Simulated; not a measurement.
# Zn chain started as a zigzag under tension and compression, part 2 of 2

Aim: how do moment and conductance of the Zn chain started as a zigzag follow its length?

DFT PBE, plane waves, PAW; relaxation of a chain's period (the session's first sound run).

So far, conductance of the lead as this run defines it (G₀): step 14 (At a set period, period over the relaxed period 1.08 …) 3.9e-9.

## Step 15: Strain along the wire, period over the relaxed period 1.13, k-mesh 1×1×16

This step: DFT PBE, plane waves, PAW; relaxation at a fixed period.

The period is set to 1.13 times the relaxed one and the atoms relax within it: the two rows can move towards or away from each other, so bond angles take up part of the strain.

The cell differs from the one that the last finished run ended in (c 4.932 → 5.160 Å).

The input, input.yaml:

```yaml
crystal:
  lattice:
    - [9.0, 0.0, 0.0]
    - [0.0, 7.5, 0.0]
    - [0.0, 0.0, 5.1600007719]
  atoms:
    - { symbol: Zn, position: [0.410180941, 0.5, 0.0], spin: 0.5 }
    - { symbol: Zn, position: [0.589819059, 0.5, 0.5], spin: 0.5 }
magnetization:
  spin_polarized: true
kpoints:
  mp_grid: { grid: [1, 1, 16] }
scf:
  occupations: { method: fermi_dirac, width: 0.05 }
hamiltonian:
  xc: pbe
relax:
  max_steps: 40
```

Command:

```bash
> dft run input.yaml --threads 4 --pin off --max-ram 8192MiB --backend cpu --events-out ev --progress --plain --runs-dir out
```

Run time: 17 s. Hardware: 4 threads of Arm Neoverse V2, shared host; peak memory 0.62 GiB.

The relaxation ends 37 meV an atom lower, with a largest force component of 0.0055 eV/Å.

## Step 16: At a set period, period over the relaxed period 1.13, k-mesh 1×1×16

This step: DFT PBE, plane waves, PAW; channels and complex bands of a perfect chain.

The period is set to 1.13 times the relaxed one: the two rows can move towards or away from each other, so bond angles take up part of the strain.

input.yaml, the sections that differ from step 15:

```yaml
crystal:
  lattice:
    - [9.0, 0.0, 0.0]
    - [0.0, 7.5, 0.0]
    - [0.0, 0.0, 5.1600007719]
  atoms:
    - { symbol: Zn, position: [0.5006228029, 0.5, 0.0], spin: 0.5 }
    - { symbol: Zn, position: [0.4993771971, 0.5, 0.5], spin: 0.5 }
output:
  transmission:
    e_range: [-2, 2]
    de: 0.035
    kmesh: [1, 1]
    reduced_basis: true
    leads: [[0, 0]]
  stress: true
# magnetization, kpoints, scf, hamiltonian: as in step 15
# relax: removed
```

Run time: 85 s. Hardware: 4 threads; peak memory 0.83 GiB.

The open channels of the lead by energy, zero at the Fermi level:

| energy (eV) | spin up | spin down |
| --- | --- | --- |
| -2.00 | 1 | 1 |
| -1.90 | 1 | 1 |
| -1.79 | 1 | 1 |
| -1.69 | 1 | 1 |
| -1.58 | 1 | 1 |
| -1.48 | 1 | 1 |
| -1.37 | 1 | 1 |
| -1.23 | 1 | 1 |
| -1.12 | 1 | 1 |
| -1.02 | 1 | 1 |
| -0.92 | 1 | 1 |
| -0.81 | 1 | 1 |
| -0.70 | 1 | 1 |
| -0.60 | 1 | 1 |
| -0.49 | 1 | 1 |
| -0.39 | 1 | 1 |
| -0.28 | 1 | 1 |
| -0.18 | 1 | 1 |
| -0.07 | 1 | 1 |
| -0.01 | 1 | 1 |
| 0.07 | 1 | 1 |
| 0.17 | 1 | 1 |
| 0.28 | 2 | 2 |
| 0.38 | 2 | 2 |
| 0.48 | 2 | 2 |
| 0.59 | 2 | 2 |
| 0.69 | 3 | 3 |
| 0.80 | 3 | 3 |
| 0.91 | 3 | 3 |
| 1.01 | 3 | 3 |
| 1.11 | 3 | 3 |
| 1.22 | 3 | 3 |
| 1.36 | 3 | 3 |
| 1.47 | 3 | 3 |
| 1.57 | 3 | 3 |
| 1.68 | 3 | 3 |
| 1.78 | 3 | 3 |
| 1.89 | 4 | 4 |
| 1.99 | 4 | 4 |

At the computed energy nearest the Fermi level there are 1 spin-up and 1 spin-down channels, and the thermal average gives 0.668 G₀. The change of length costs -0.049 eV a cell and leaves no moment.

For the conductance of the lead as this run defines it, step 14 gave 3.9e-9 G₀; this run, with period over the relaxed period 1.13 and k-mesh 1×1×16, gives 0.668 G₀.

## Step 17: Strain along the wire, period over the relaxed period 1.2, k-mesh 1×1×15

This step: DFT PBE, plane waves, PAW; relaxation at a fixed period.

The period is set to 1.2 times the relaxed one and the atoms relax within it: the two rows can move towards or away from each other, so bond angles take up part of the strain.

The cell differs from the one that the last finished run ended in (c 5.160 → 5.480 Å).

input.yaml, the sections that differ from step 16:

```yaml
crystal:
  lattice:
    - [9.0, 0.0, 0.0]
    - [0.0, 7.5, 0.0]
    - [0.0, 0.0, 5.4796468375]
  atoms:
    - { symbol: Zn, position: [0.410180941, 0.5, 0.0], spin: 0.5 }
    - { symbol: Zn, position: [0.589819059, 0.5, 0.5], spin: 0.5 }
kpoints:
  mp_grid: { grid: [1, 1, 15] }
relax:
  max_steps: 40
# magnetization, scf, hamiltonian: as in step 16
# output: removed
```

Elapsed: 12 s, on 4 threads; peak memory 0.62 GiB.

The relaxation ends 33 meV an atom lower, with a largest force component of 2.9e-4 eV/Å.

## Step 18: The chain at a fixed length, period over the relaxed period 1.2, k-mesh 1×1×15

This step: DFT PBE, plane waves, PAW; channels and complex bands of a perfect chain.

The period is set to 1.2 times the relaxed one: the two rows can move towards or away from each other, so bond angles take up part of the strain.

input.yaml, the sections that differ from step 17:

```yaml
crystal:
  lattice:
    - [9.0, 0.0, 0.0]
    - [0.0, 7.5, 0.0]
    - [0.0, 0.0, 5.4796468375]
  atoms:
    - { symbol: Zn, position: [0.4737409531, 0.5, 0.0], spin: 0.5 }
    - { symbol: Zn, position: [0.5262590469, 0.5, 0.5], spin: 0.5 }
output:
  transmission:
    e_range: [-2, 2]
    de: 0.035
    kmesh: [1, 1]
    reduced_basis: true
    leads: [[0, 0]]
  stress: true
# magnetization, kpoints, scf, hamiltonian: as in step 17
# relax: removed
```

Elapsed: 83 s, on 4 threads; peak memory 0.77 GiB; 4.7 min of CPU time.

At the computed energy nearest the Fermi level there are 0 spin-up and 0 spin-down channels, and the thermal average gives 5.9e-6 G₀. The change of length costs -0.029 eV a cell and leaves no moment.

For the conductance of the lead as this run defines it, step 14 gave 3.9e-9 G₀; this run, with period over the relaxed period 1.2 and k-mesh 1×1×15, gives 5.9e-6 G₀.

## Step 19: Strain along the wire, period over the relaxed period 1.3, k-mesh 1×1×14

This step: DFT PBE, plane waves, PAW; relaxation at a fixed period.

The period is set to 1.3 times the relaxed one and the atoms relax within it: the two rows can move towards or away from each other, so bond angles take up part of the strain.

The cell differs from the one that the last finished run ended in (c 5.480 → 5.936 Å).

input.yaml, the sections that differ from step 18:

```yaml
crystal:
  lattice:
    - [9.0, 0.0, 0.0]
    - [0.0, 7.5, 0.0]
    - [0.0, 0.0, 5.9362840739]
  atoms:
    - { symbol: Zn, position: [0.410180941, 0.5, 0.0], spin: 0.5 }
    - { symbol: Zn, position: [0.589819059, 0.5, 0.5], spin: 0.5 }
kpoints:
  mp_grid: { grid: [1, 1, 14] }
relax:
  max_steps: 40
# magnetization, scf, hamiltonian: as in step 18
# output: removed
```

Wall time 14 s (4 threads); peak memory 0.64 GiB.

The relaxation ends 33 meV an atom lower, with a largest force component of 2.2e-4 eV/Å.

## Step 20: Side by side

## Step 21: At a set period, period over the relaxed period 1.3, k-mesh 1×1×14

This step: DFT PBE, plane waves, PAW; channels and complex bands of a perfect chain.

The period is set to 1.3 times the relaxed one: the two rows can move towards or away from each other, so bond angles take up part of the strain.

input.yaml, the sections that differ from step 19:

```yaml
crystal:
  lattice:
    - [9.0, 0.0, 0.0]
    - [0.0, 7.5, 0.0]
    - [0.0, 0.0, 5.9362840739]
  atoms:
    - { symbol: Zn, position: [0.4900702795, 0.5, 0.0], spin: 0.5 }
    - { symbol: Zn, position: [0.5099297205, 0.5, 0.5], spin: 0.5 }
output:
  transmission:
    e_range: [-2, 2]
    de: 0.035
    kmesh: [1, 1]
    reduced_basis: true
    leads: [[0, 0]]
  stress: true
# magnetization, kpoints, scf, hamiltonian: as in step 19
# relax: removed
```

Elapsed: 73 s, on 4 threads; peak memory 0.76 GiB; 4.4 min of CPU time.

Table of open channels of the lead by energy, zero at the Fermi level:

```
energy (eV)  spin up  spin down
      -2.00        1          1
      -1.90        1          1
      -1.79        1          1
      -1.69        1          1
      -1.58        1          1
      -1.48        1          1
      -1.37        1          1
      -1.23        1          1
      -1.12        1          1
      -1.02        1          1
      -0.92        1          1
      -0.81        1          1
      -0.70        1          1
      -0.60        1          1
      -0.49        0          0
      -0.39        0          0
      -0.28        0          0
      -0.18        0          0
      -0.07        0          0
      -0.01        0          0
       0.07        0          0
       0.17        0          0
       0.28        0          0
       0.38        0          0
       0.48        0          0
       0.59        1          1
       0.69        1          1
       0.80        1          1
       0.91        1          1
       1.01        2          2
       1.11        2          2
       1.22        3          3
       1.36        3          3
       1.47        3          3
       1.57        3          3
       1.68        3          3
       1.78        3          3
       1.89        3          3
       1.99        3          3
```

At the computed energy nearest the Fermi level there are 0 spin-up and 0 spin-down channels, and the thermal average gives 7.4e-9 G₀. The change of length costs 0.002 eV a cell and leaves no moment.

For the conductance of the lead as this run defines it, step 14 gave 3.9e-9 G₀; this run, with period over the relaxed period 1.3 and k-mesh 1×1×14, gives 7.4e-9 G₀ (+91 %).

## Step 22: The series together

Times are for 4 threads of Arm Neoverse V2, shared host. The series side by side:

```
no.  period over the relaxed period  conductance of the lead as this run defines it (G₀)  energy at zero smearing less the lowest (eV)  time  memory (GiB)
  1                            0.88                                             2.00e-17                                       0.03079  80 s          0.65
  2                            0.92                                             3.21e-17                                       0.04195  96 s          0.66
  3                            0.96                                             1.68e-16                                       0.04776  90 s          0.68
  4                               1                                             5.61e-15                                       0.04862  88 s          0.68
  5                            1.04                                             3.73e-13                                       0.04405  83 s          0.68
  6                            1.08                                              3.90e-9                                       0.03321  88 s          0.69
  7                            1.13                                               0.6682                                             0  85 s          0.83
  8                             1.2                                              5.94e-6                                       0.02009  83 s          0.77
  9                             1.3                                              7.45e-9                                       0.05079  73 s          0.76
```

## Step 23: A varied input

This step: DFT PBE, plane waves, PAW; channels and complex bands of a perfect chain; changed: output.transmission.leads = [[0, 5]], scf.max_iter = 100.

The input of the run at the relaxed period is made doubtful on purpose.

The input, input.yaml:

```yaml
crystal:
  lattice:
    - [9.0, 0.0, 0.0]
    - [0.0, 7.5, 0.0]
    - [0.0, 0.0, 4.5663723645]
  atoms:
    - { symbol: Zn, position: [0.410180941, 0.5, 0.0], spin: 0.5 }
    - { symbol: Zn, position: [0.589819059, 0.5, 0.5], spin: 0.5 }
magnetization:
  spin_polarized: true
kpoints:
  mp_grid: { grid: [1, 1, 18] }
scf:
  occupations: { method: fermi_dirac, width: 0.05 }
  max_iter: 100
hamiltonian:
  xc: pbe
output:
  transmission:
    e_range: [-2, 2]
    de: 0.035
    kmesh: [1, 1]
    reduced_basis: true
    leads: [[0, 5]]
  stress: true
```

It took 0.03 s on 4 threads; peak memory 0.07 GiB.

The program refused the input before any cycle.

The program's message: “Error: inconsistent input (output.transmission.leads, crystal): the lead [0, 5] names a site that the cell does not have: it has 2, counted from 0.”

The change that led to it: output.transmission.leads = [[0, 5]].

## Step 24: Outcome

```
relaxed cell length              : 4.566 Å
conductance at period × 0.88     : 2.0e-17 G₀
conductance at period × 1.0      : 5.6e-15 G₀
conductance at period × 1.13     : 0.668 G₀
conductance at period × 1.3      : 7.4e-9 G₀
absolute moment at period × 0.88 : 0 μB
absolute moment at period × 1.0  : 0 μB
absolute moment at period × 1.3  : 0 μB
```

**Reading.** No moment survives at any length. At 1.13 times the period the energy lies 49 meV a cell under that at the relaxed period, so the relaxed period is not the lowest point of this series. At the relaxed period it forms two rows 1.62 Å apart, with 2.80 Å between atoms of unlike rows and 4.57 Å along a row: a zigzag. Transport is coherent and elastic here: the atoms are frozen, so scattering by vibrations plays no part.

[Logs are printed without paths, hosts, clocks, repeated set-up lines and the standing remarks that a program may print on its own settings, such as how far it seeks lower states.]

[Hosts, paths, dates, database ids (printed as entryN), source tags and the programs' standing remarks are cut or masked in the printed files.]
